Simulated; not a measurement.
Computed results, one entry a study.

```
Lattice dynamics of Li2HgF4 (built on the sites of a database entry of Cs2HgF4)
1.0
    -2.26987    2.26987    5.42232
     2.26987   -2.26987    5.42232
     2.26987    2.26987   -5.42232
Li Hg F
2 1 4
Direct
  0.35900 0.35900 0.00000
  0.64100 0.64100 0.00000
  0.00000 0.00000 0.00000
  0.20245 0.20245 0.00000
  0.79755 0.79755 0.00000
  0.00000 0.50000 0.50000
  0.50000 0.00000 0.50000
# method: DFT PBEsol, scalar-relativistic, plane waves, PAW
# program: unnamed code
# settings of one run: cutoff 420 eV, 8×8×8 k-mesh, fixed occupations
# cost: 4 runs, 5.6 min in all on 8 threads of Arm Neoverse V1, shared host (the runs of this entry)
# notes: The structure was built from a prototype and need not be the compound’s stable phase. Spin-orbit coupling is left out, which can matter for the heavy elements here. The starting cell was built on a prototype and not taken from a measurement, so the phase need not exist. With the macroscopic field of the longitudinal modes the top of the zone-centre spectrum lies at 731 cm⁻¹, against 644 cm⁻¹ without it. These are harmonic frequencies at zero temperature: anharmonic shifts, linewidths and thermal expansion are left out.
# space group after relaxation (within 0.01 Å): I4/mmm
# volume per atom: 16.0 Å³
# gap on the k-mesh: 1.71 eV
# highest optical mode at the zone centre (no LO-TO term): 644 cm⁻¹
# top of the zone-centre spectrum with the field: 731 cm⁻¹
# lowest optical zone-centre mode: -245 cm⁻¹
# mean high-frequency dielectric constant: 2.51
# largest Born charge (third of the trace): 2.37 e
# imaginary modes at Γ (the only wavevector solved): yes
```

[Logs are printed without paths, hosts, clocks, repeated set-up lines and the standing remarks that a program may print on its own settings, such as how far it seeks lower states.]

[Hosts, paths, dates, database ids (printed as entryN), source tags and the programs' standing remarks are cut or masked in the printed files.]
